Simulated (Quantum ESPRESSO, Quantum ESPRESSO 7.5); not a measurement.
**1T-SnS2, 2 layers, AA stacking, stepped through the share of short-range exact exchange**

Aim: how the results for 1T-SnS2, 2 layers, AA stacking change with the share of short-range exact exchange.

Calculated with Quantum ESPRESSO 7.5; plane-wave DFT, PBE, SG15 norm-conserving pseudopotentials (geometry by pw.x at PBE-D3(BJ), GBRV ultrasoft).

### 1. The structure

The cell holds 6 atoms: 4 S and 2 Sn. Cell: a = 3.700 Å, b = 3.700 Å, c = 21.830 Å, α = 90.0°, β = 90.0°, γ = 120.0°. It derives from SnS2. Vacuum lies along c.

Set-up: Cell and atoms are relaxed under PBE-D3(BJ) (GBRV files) and held. Screened hybrids with norm-conserving files, screening 0.106 per bohr, fixed occupations, a 9×9×1 mesh with exchange on 3×3×1 q points. Levels count from the potential in the middle of the vacuum.

### 2. Variable-cell relaxation of the reference

What the set-up leaves free in this member is relaxed.

File ref.relax.in:

```
&control
  prefix = 'ref.relax'
  outdir = './out'
  pseudo_dir = './pseudo'
  nstep = 80
  forc_conv_thr = 0.0004
  calculation = 'vc-relax'
  etot_conv_thr = 1e-06
/
&system
  ibrav = 0
  nat = 6
  ntyp = 2
  ecutwfc = 50
  ecutrho = 250
  vdw_corr = 'grimme-d3'
  dftd3_version = 4
  occupations = 'smearing'
  smearing = 'fd'
  degauss = 0.004
/
&electrons
  conv_thr = 1e-09
  mixing_beta = 0.4
  electron_maxstep = 120
  mixing_mode = 'plain'
/
&ions
/
&cell
  cell_dofree = '2Dxy'
  press_conv_thr = 0.3
/
ATOMIC_SPECIES
  S   32.0600  s_pbe_v1.4.uspp.F.UPF
  Sn  118.7100  sn_pbe_v1.4.uspp.F.UPF
CELL_PARAMETERS angstrom
  3.70000000000000 0.00000000000000 0.00000000000000
  -1.85000000000000 3.20429399400242 0.00000000000000
  0.00000000000000 0.00000000000000 21.83033368530590
ATOMIC_POSITIONS crystal
  S   0.666666666700 0.333333333300 0.343558651375
  Sn  0.000000000000 0.000000000000 0.385133069541
  S   0.333333333300 0.666666666700 0.426707487707
  S   0.666666666700 0.333333333300 0.573292512293
  Sn  0.000000000000 0.000000000000 0.614866930459
  S   0.333333333300 0.666666666700 0.656441348625
K_POINTS automatic
  12 12 1 0 0 0
```

The run is started by

```
> OMP_NUM_THREADS=1 mpirun -n 4 pw.x -nk 4 -in ref.relax.in > ref.relax.out
```

Output:

```text
Program PWSCF v.7.5 starts
[citation notice left out]

     Parallel version (MPI & OpenMP), running on       4 processor cores
     Number of MPI processes:                 4
     Threads/MPI process:                     1

     MPI processes distributed on     1 nodes
[...]
Current dimensions of program PWSCF are:
     Max number of different atomic species (ntypx) = 10
     Max number of k-points (npk) =  40000
     Max angular momentum in pseudopotentials (lmaxx) =  4
     Message from routine setup:
     using ibrav=0 with symmetry is DISCOURAGED, use correct ibrav instead

     K-points division:     npool     =       4
     Subspace diagonalization in iterative solution of the eigenvalue problem:
     a serial algorithm will be used

     G-vector sticks info
     --------------------
     sticks:   dense  smooth     PW     G-vecs:    dense   smooth      PW
     Sum         847     673    199               116757    83525   13415

     Using Slab Decomposition

     bravais-lattice index     =            0
     lattice parameter (alat)  =       6.9920  a.u.
     unit-cell volume          =    1746.5903 (a.u.)^3
     number of atoms/cell      =            6
     number of atomic types    =            2
     number of electrons       =        52.00
     number of Kohn-Sham states=           31
     kinetic-energy cutoff     =      50.0000  Ry
     charge density cutoff     =     250.0000  Ry
     scf convergence threshold =      1.0E-09
     mixing beta               =       0.4000
     number of iterations used =            8  plain     mixing
     energy convergence thresh.=      1.0E-06
     force convergence thresh. =      4.0E-04
     press convergence thresh. =      3.0E-01
     Exchange-correlation=  SLA  PW   PBX  PBC
                           (   1   4   3   4   0   0   0)
     nstep                     =           80

     celldm(1)=   6.991987  celldm(2)=   0.000000  celldm(3)=   0.000000
     celldm(4)=   0.000000  celldm(5)=   0.000000  celldm(6)=   0.000000

     crystal axes: (cart. coord. in units of alat)
               a(1) = (   1.000000   0.000000   0.000000 )
               a(2) = (  -0.500000   0.866025   0.000000 )
               a(3) = (   0.000000   0.000000   5.900090 )

     reciprocal axes: (cart. coord. in units 2 pi/alat)
               b(1) = (  1.000000  0.577350 -0.000000 )
               b(2) = (  0.000000  1.154701  0.000000 )
               b(3) = (  0.000000 -0.000000  0.169489 )

     PseudoPot. # 1 for S  read from file:
     ./pseudo/s_pbe_v1.4.uspp.F.UPF
     Pseudo is Ultrasoft + core correction, Zval =  6.0
     Generated by new atomic code, or converted to UPF format
     Using radial grid of  907 points,  6 beta functions with:
                l(1) =   0
                l(2) =   0
                l(3) =   1
                l(4) =   1
                l(5) =   2
                l(6) =   2
     Q(r) pseudized with  8 coefficients,  rinner =    1.300   1.300   1.300
                                                       1.300   1.300

     PseudoPot. # 2 for Sn read from file:
     ./pseudo/sn_pbe_v1.4.uspp.F.UPF
     Pseudo is Ultrasoft + core correction, Zval = 14.0
     Generated by new atomic code, or converted to UPF format
     Using radial grid of  891 points,  6 beta functions with:
                l(1) =   0
                l(2) =   0
                l(3) =   1
                l(4) =   1
                l(5) =   2
                l(6) =   2
     Q(r) pseudized with  8 coefficients,  rinner =    1.350   1.350   1.350
                                                       1.350   1.350

     atomic species   valence    mass     pseudopotential
     S                 6.00    32.06000     S ( 1.00)
     Sn               14.00   118.71000     Sn( 1.00)

     12 Sym. Ops., with inversion, found

   Cartesian axes

     site n.     atom                  positions (alat units)
         1        S      tau(   1) = (   0.5000000   0.2886751   2.0270270  )
         2        Sn     tau(   2) = (   0.0000000   0.0000000   2.2723198  )
         3        S      tau(   3) = (  -0.0000000   0.5773503   2.5176127  )
         4        S      tau(   4) = (   0.5000000   0.2886751   3.3824775  )
         5        Sn     tau(   5) = (   0.0000000   0.0000000   3.6277703  )
         6        S      tau(   6) = (  -0.0000000   0.5773503   3.8730632  )

     --------------------------------------------
     DFT-D3 Dispersion Correction (3-body terms):
     --------------------------------------------
       Reference C6 values for interpolation:

         atom   Coordination number   C6
         S          0.000           268.01
         S          0.995           261.99
         S          1.990           251.62
         Sn         0.000          1255.14
         Sn         0.951          1084.09
         Sn         1.950          1010.83
         Sn         2.926           818.29
         Sn         3.912           672.20

       Values used:

         atom   Coordination number  R0_AB[au]  C6      C8
         S          4.253            3.128    251.62  12327.25
         Sn         7.165            3.957    672.20  84369.06
         S          4.295            3.128    251.62  12327.25
         S          4.295            3.128    251.62  12327.25
         Sn         7.165            3.957    672.20  84369.06
         S          4.253            3.128    251.62  12327.25

         Molecular C6 ( Ry / a.u.^6 ) =     13276.96

     number of k points=    19  Fermi-Dirac smearing, width (Ry)=  0.0040
                       cart. coord. in units 2pi/alat
        k(    1) = (   0.0000000   0.0000000   0.0000000), wk =   0.0138889
        k(    2) = (   0.0000000   0.0962250   0.0000000), wk =   0.0833333
        k(    3) = (   0.0000000   0.1924501   0.0000000), wk =   0.0833333
        k(    4) = (   0.0000000   0.2886751   0.0000000), wk =   0.0833333
        k(    5) = (   0.0000000   0.3849002   0.0000000), wk =   0.0833333
        k(    6) = (   0.0000000   0.4811252   0.0000000), wk =   0.0833333
        k(    7) = (   0.0000000  -0.5773503   0.0000000), wk =   0.0416667
        k(    8) = (   0.0833333   0.1443376   0.0000000), wk =   0.0833333
        k(    9) = (   0.0833333   0.2405626   0.0000000), wk =   0.1666667
        k(   10) = (   0.0833333   0.3367877   0.0000000), wk =   0.1666667
[...]
k(   19) = (   0.3333333   0.5773503   0.0000000), wk =   0.0277778

     Dense  grid:   116757 G-vectors     FFT dimensions: (  36,  36, 216)

     Smooth grid:    83525 G-vectors     FFT dimensions: (  32,  32, 192)
[...]
0.00048491  -0.00000000   0.00000000           71.33       -0.00        0.00
  -0.00000000   0.00048491   0.00000000           -0.00       71.33        0.00
  -0.00000000  -0.00000000   0.00051102           -0.00       -0.00       75.17

     Energy error            =      3.0E-01 Ry
     Gradient error          =      1.3E-01 Ry/Bohr
     Cell gradient error     =      7.1E+01 kbar

     number of scf cycles    =   2
     number of bfgs steps    =   1

     enthalpy           old  =    -414.6439036383 Ry
     enthalpy           new  =    -414.9441708701 Ry

     CASE: enthalpy          _new < enthalpy          _old

     new trust radius        =       0.2478984914 bohr
     new conv_thr            =       0.0000000010 Ry

     new unit-cell volume =   1969.76180 a.u.^3 (   291.88858 Ang^3 )
     density =      2.08022 g/cm^3

CELL_PARAMETERS (angstrom)
   3.929280670   0.000000000   0.000000000
  -1.964640335   3.402856879   0.000000000
   0.000000000   0.000000000  21.830333685

ATOMIC_POSITIONS (crystal)
S                0.6666666667        0.3333333333        0.3317669831
Sn               0.0000000000        0.0000000000        0.3852290174
S                0.3333333333        0.6666666667        0.4385041048
S                0.6666666667        0.3333333333        0.5614958952
Sn               0.0000000000        0.0000000000        0.6147709826
S                0.3333333333        0.6666666667        0.6682330169

[...]
NEW-OLD atomic charge density approx. for the potential
     New effective cutoffs (rho, wfc):  248.97   49.89

     Check: negative core charge=   -0.000001

     negative rho (up, down):  4.202E-04 0.000E+00

     total cpu time spent up to now is       87.1 secs

     per-process dynamical memory:   124.7 Mb

     Self-consistent Calculation

     iteration #  1     ecut=    50.00 Ry     beta= 0.40
     Davidson diagonalization with overlap
     c_bands:  1 eigenvalues not converged
     c_bands:  1 eigenvalues not converged
     ethr =  1.00E-06,  avg # of iterations = 17.2

     negative rho (up, down):  3.923E-04 0.000E+00

     total cpu time spent up to now is       95.8 secs

     total energy              =    -415.05883285 Ry
     estimated scf accuracy    <       0.00831947 Ry

[...]
iteration # 13     ecut=    50.00 Ry     beta= 0.40
[...]
negative rho (up, down):  3.742E-04 0.000E+00

[...]
End of self-consistent calculation

[...]
the Fermi energy is     0.2251 ev

!    total energy              =    -415.06031502 Ry
     estimated scf accuracy    <          2.0E-12 Ry
     smearing contrib. (-TS)   =      -0.00004839 Ry
     internal energy E=F+TS    =    -415.06026663 Ry

     The total energy is F=E-TS. E is the sum of the following terms:
     one-electron contribution =   -1777.61162138 Ry
     hartree contribution      =     905.52979226 Ry
     xc contribution           =    -120.02445959 Ry
     ewald contribution        =     577.16128621 Ry
     DFT-D3 Dispersion         =      -0.11526414 Ry

     convergence has been achieved in  13 iterations

     negative rho (up, down):  3.742E-04 0.000E+00

     Forces acting on atoms (cartesian axes, Ry/au):

     atom    1 type  1   force =    -0.00000000   -0.00000000   -0.06599506
     atom    2 type  2   force =    -0.00000000    0.00000000   -0.00040654
     atom    3 type  1   force =    -0.00000000    0.00000000    0.06653770
     atom    4 type  1   force =     0.00000000   -0.00000000   -0.06653770
     atom    5 type  2   force =    -0.00000000   -0.00000000    0.00040654
     atom    6 type  1   force =     0.00000000    0.00000000    0.06599506

     Total force =     0.132535     Total SCF correction =     0.000004

     Computing stress (Cartesian axis) and pressure

     negative rho (up, down):  3.742E-04 0.000E+00
          total   stress  (Ry/bohr**3)                   (kbar)     P=       12.80
  -0.00000351   0.00000000   0.00000000           -0.52        0.00        0.00
   0.00000000  -0.00000351   0.00000000            0.00       -0.52        0.00
   0.00000000   0.00000000   0.00026800            0.00        0.00       39.42

     Energy error            =      1.2E-01 Ry
     Gradient error          =      6.7E-02 Ry/Bohr
     Cell gradient error     =      5.2E-01 kbar

     number of scf cycles    =   3
     number of bfgs steps    =   2

     enthalpy           old  =    -414.9441708701 Ry
     enthalpy           new  =    -415.0603150183 Ry

     CASE: enthalpy          _new < enthalpy          _old

     new trust radius        =       0.1917680349 bohr
     new conv_thr            =       0.0000000010 Ry

     new unit-cell volume =   2002.51548 a.u.^3 (   296.74218 Ang^3 )
     density =      2.04620 g/cm^3

CELL_PARAMETERS (angstrom)
   3.961814507   0.000000000   0.000000000
  -1.980907253   3.431032008   0.000000000
   0.000000000   0.000000000  21.830333685

ATOMIC_POSITIONS (crystal)
S                0.6666666667        0.3333333333        0.3271393567
Sn               0.0000000000        0.0000000000        0.3852266513
S                0.3333333333        0.6666666667        0.4431526492
S                0.6666666667        0.3333333333        0.5568473508
Sn              -0.0000000000        0.0000000000        0.6147733487
S                0.3333333333        0.6666666667        0.6728606433

[...]
NEW-OLD atomic charge density approx. for the potential
     New effective cutoffs (rho, wfc):  248.92   49.88

     negative rho (up, down):  3.802E-04 0.000E+00

     total cpu time spent up to now is      131.5 secs

     per-process dynamical memory:   124.7 Mb

[...]
!    total energy              =    -415.09408620 Ry
[...]
Total force =     0.062381     Total SCF correction =     0.000092
[...]
number of bfgs steps    =   3
[...]
new trust radius        =       0.1344727624 bohr
[...]
!    total energy              =    -415.10692822 Ry
[...]
Total force =     0.022515     Total SCF correction =     0.000054
[...]
number of bfgs steps    =   4
[...]
new trust radius        =       0.1268354087 bohr
[...]
!    total energy              =    -415.11878153 Ry
[...]
Total force =     0.011585     Total SCF correction =     0.000021
[...]
number of bfgs steps    =   5
[...]
new trust radius        =       0.2052189009 bohr
[...]
!    total energy              =    -415.15952624 Ry
[...]
Total force =     0.021356     Total SCF correction =     0.000062
[...]
number of bfgs steps    =  15
[...]
new trust radius        =       0.2298911694 bohr
[...]
!    total energy              =    -415.16231128 Ry
[...]
Total force =     0.017299     Total SCF correction =     0.000032
[...]
number of bfgs steps    =  16
[...]
new trust radius        =       0.2013266773 bohr
[...]
Self-consistent Calculation

     iteration #  1     ecut=    50.00 Ry     beta= 0.40
     Davidson diagonalization with overlap
     c_bands:  1 eigenvalues not converged
     c_bands:  1 eigenvalues not converged
     c_bands:  1 eigenvalues not converged
     ethr =  1.00E-06,  avg # of iterations = 18.6

     negative rho (up, down):  1.095E-04 0.000E+00

     total cpu time spent up to now is      729.8 secs

     total energy              =    -415.07305016 Ry
     estimated scf accuracy    <       0.18465551 Ry

     iteration #  2     ecut=    50.00 Ry     beta= 0.40
[...]
negative rho (u
[key lines of the parts left out:]
the Fermi energy is     1.1073 ev
convergence has been achieved in  15 iterations
```

Elapsed: 16 min, on 4 MPI ranks of Arm Neoverse V2, shared host; peak memory 1 GiB.

Step by step:

```csv
step,energy less that of the first step (eV),largest force (eV/Å),volume (Å³)
1,0.0000,6.1404,258.82
2,-4.0853,3.3778,278.68
3,-5.6656,1.7108,291.89
4,-6.1250,0.8098,296.74
5,-6.2998,0.2929,295.79
6,-6.4610,0.1776,289.95
7,-6.6642,0.6458,276.65
8,-6.8243,0.6783,262.58
9,-6.8759,0.2359,257.31
10,-6.8814,0.2174,258.44
11,-6.8885,0.2080,259.04
12,-6.9004,0.2305,259.43
13,-6.9191,0.2804,259.55
14,-6.9442,0.3220,259.32
15,-6.9767,0.3492,258.54
16,-7.0154,0.3428,257.02
17,-7.0533,0.2691,254.31
18,-7.0673,0.1102,251.99
19,-7.0681,0.0348,251.61
20,-7.0682,0.0065,251.60
21,-7.0682,0.0034,251.62
22,-7.0462,0.0034,251.62
```

```csv
cell as run,before,after,change
a (Å),3.700,3.648,-1.4 %
b (Å),3.700,3.648,-1.4 %
```

The atoms that moved most (Å, along periodic axes as changes of fractional coordinates times the final cell, across vacuum about the mean position):

```
atom     dx     dy      dz  length
  S6  0.000  0.000   1.017   1.017
  S1  0.000  0.000  -1.017   1.017
 Sn5  0.000  0.000   0.435   0.435
 Sn2  0.000  0.000  -0.435   0.435
  S4  0.000  0.000  -0.145   0.145
  S3  0.000  0.000   0.145   0.145
```

The relaxed structure:

```xyz
6
Lattice="3.6482 0.0000 0.0000 -1.8241 3.1594 0.0000 0.0000 0.0000 21.8303" Properties=species:S:1:pos:R:3
S     1.8241    1.0531    6.4830
Sn    0.0000    0.0000    7.9725
S     0.0000    2.1063    9.4597
S     1.8241    1.0531   12.3707
Sn    0.0000    0.0000   13.8578
S     0.0000    2.1063   15.3473
```

 The last row is no step: it is a fresh SCF in the final cell with a new plane-wave basis, +22 meV from the row before, a sign that the cell is biased by the basis (Pulay stress).

Read from the output:

| Item | Value |
| --- | --- |
| free energy | -5648.5639 eV |
| Fermi energy | 1.174 eV |

(Part 1 of 3 ends here.)

[Logs are printed without paths, hosts, clocks, repeated set-up lines and the standing remarks that a program may print on its own settings, such as how far it seeks lower states.]

[Hosts, paths, dates, database ids (printed as entryN), source tags and the programs' standing remarks are cut or masked in the printed files.]

[Maps of the electrostatic potential energy from the unnamed code leave out the sawtooth potential of an applied field or a dipole correction, so their vacuum need not be flat; planar profiles and work functions include it.]
